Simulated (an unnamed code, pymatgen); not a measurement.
# Powder pattern of CoBiS₃

Space group R-3m (no. 166), a = 6.3902 Å, c = 7.8315 Å.

```csv
site,atom,x,y,z
3a,Bi,0,0,0
3b,Co,1/3,2/3,1/6
9e,S,1/6,1/3,1/3
```

The structure is made up (other elements in a known structure type) and was relaxed with DFT (PBE) in that symmetry; it need not be stable.

Give the powder pattern for X-rays of λ = 0.1173 Å, 2θ from 0° to 5° (lines of intensity 0.5 or more; no thermal factor).

| 2θ (°) | d (Å) | I | hkl |
| --- | --- | --- | --- |
| 1.487 | 4.5196 | 42.7 | 101 |
| 2.103 | 3.1965 | 97.4 | 012 |
| 2.104 | 3.1951 | 97.3 | 110 |
| 2.575 | 2.6105 | 21.4 | 003 |
| 2.576 | 2.6090 | 64.0 | 021 |
| 2.974 | 2.2598 | 100.0 | 202 |
| 3.325 | 2.0216 | 15.1 | 113 |
| 3.326 | 2.0209 | 15.0 | 211 |
| 3.642 | 1.8458 | 24.9 | 104 |
| 3.643 | 1.8450 | 49.7 | 122 |
| 3.644 | 1.8447 | 24.9 | 300 |
| 4.206 | 1.5983 | 38.0 | 024 |
| 4.208 | 1.5976 | 38.0 | 220 |
| 4.461 | 1.5071 | 3.7 | 015 |
| 4.462 | 1.5065 | 7.4 | 303 |
| 4.463 | 1.5062 | 7.4 | 131 |
| 4.703 | 1.4294 | 24.4 | 214 |
| 4.704 | 1.4290 | 24.4 | 312 |
| 4.932 | 1.3631 | 11.1 | 205 |
| 4.934 | 1.3626 | 22.1 | 223 |
| 4.934 | 1.3624 | 11.0 | 401 |

The strongest lines are 202 at 2.97°, 012 at 2.10° and 110 at 2.10°. These are simulated lines (pymatgen; kinematic powder X-ray diffraction, neutral independent atoms without anomalous dispersion, Lorentz-polarisation factor of an unpolarised beam without monochromator). In this Laue class inequivalent planes fall at the same angle; a line is named by one strong member, which may differ between radiations.

Intensity goes as |F|² × multiplicity × Lorentz-polarisation factor, with F = Σ f exp(−B s²) × Σ exp 2πi(hx + ky + lz) over the elements, s = sin θ/λ (f in electrons):

| hkl | s (Å⁻¹) | Bi: f·T × phase sum | Co: f·T × phase sum | S: f·T × phase sum | abs F | m | LP | I |
| --- | --- | --- | --- | --- | --- | --- | --- | --- |
| 202 | 0.221 | 68.51 × (3.00) | 20.35 × (3.00) | 10.58 × (9.00) | 361.8 | 6 | 2967.0 | 100.0 |
| 300 | 0.271 | 64.55 × (3.00) | 18.63 × (3.00) | 9.52 × (-3.00) | 221.0 | 6 | 1975.5 | 24.8 |
| 024 | 0.313 | 61.41 × (3.00) | 17.26 × (3.00) | 8.84 × (9.00) | 315.5 | 6 | 1482.2 | 38.0 |

For 202, |F| is 100 % of what all atoms in phase would give; for 300 it is 66 %.

Predict the lines for neutrons of λ = 1.622 Å, 10° to 80° (lines of intensity 0.5 or more), with no thermal factor.

```
2θ (°)   d (Å)      I  hkl
20.675  4.5196   10.1  101
29.395  3.1965   33.7  012
29.408  3.1951   33.7  110
36.199  2.6105   24.3  003
36.221  2.6090   72.7  021
42.063  2.2598  100.0  202
47.303  2.0216    4.3  113
47.321  2.0209    4.3  211
52.129  1.8458   12.1  104
52.153  1.8450   24.2  122
52.161  1.8447   12.1  300
60.985  1.5983   54.2  024
61.015  1.5976   54.1  220
65.111  1.5071    1.3  015
65.139  1.5065    2.6  303
65.154  1.5062    2.6  131
69.134  1.4294   15.8  214
69.155  1.4290   15.8  312
73.022  1.3631   23.5  205
73.049  1.3626   46.9  223
73.062  1.3624   23.5  401
76.827  1.3053   13.2  006
76.880  1.3045   39.7  042
```

The strongest lines are 202 at 42.06°, 021 at 36.22° and 024 at 60.98°. Calculated with pymatgen: kinematic powder neutron diffraction, constant wavelength, bound coherent scattering lengths of natural elements, Lorentz factor 1/(sin² θ cos θ), nuclear scattering alone. In this Laue class inequivalent planes fall at the same angle; a line is named by one strong member, which may differ between radiations.

Intensity goes as |F|² × multiplicity × Lorentz factor, with F = Σ b exp(−B s²) × Σ exp 2πi(hx + ky + lz) over the elements, s = sin θ/λ (b in fm):

| hkl | s (Å⁻¹) | Bi: b·T × phase sum | Co: b·T × phase sum | S: b·T × phase sum | abs F | m | L | I |
| --- | --- | --- | --- | --- | --- | --- | --- | --- |
| 202 | 0.221 | 8.53 × (3.00) | 2.49 × (3.00) | 2.85 × (9.00) | 58.7 | 6 | 8.3 | 100.0 |
| 101 | 0.111 | 8.53 × (3.00) | 2.49 × (-3.00) | 2.85 × (-3.00) | 9.6 | 6 | 31.6 | 10.1 |
| 300 | 0.271 | 8.53 × (3.00) | 2.49 × (3.00) | 2.85 × (-3.00) | 24.5 | 6 | 5.8 | 12.1 |

For 202, |F| is 100 % of what all atoms in phase would give; for 101 it is 16 %.

Scattering powers: Bi Z = 83, b = 8.532 fm, Co Z = 27, b = 2.49 fm and S Z = 16, b = 2.847 fm.

Measured cost of the runs behind these results (CoBiS3), all on 4 threads of Arm Neoverse V1, shared host:

| program | run | level | atoms | k-mesh | cutoff | wall time |
| --- | --- | --- | --- | --- | --- | --- |
| pymatgen | X-ray powder pattern | – | – | – | – | 1.4 s |
| pymatgen | neutron powder pattern | – | – | – | – | 1.5 s |
| unnamed code | cell relaxation | PBE, spin-polarised | 5 | 6×6×6 | 420 eV | 26 s |

[Logs are printed without paths, hosts, clocks, repeated set-up lines and the standing remarks that a program may print on its own settings, such as how far it seeks lower states.]

[A formula made up here can match a known compound.]
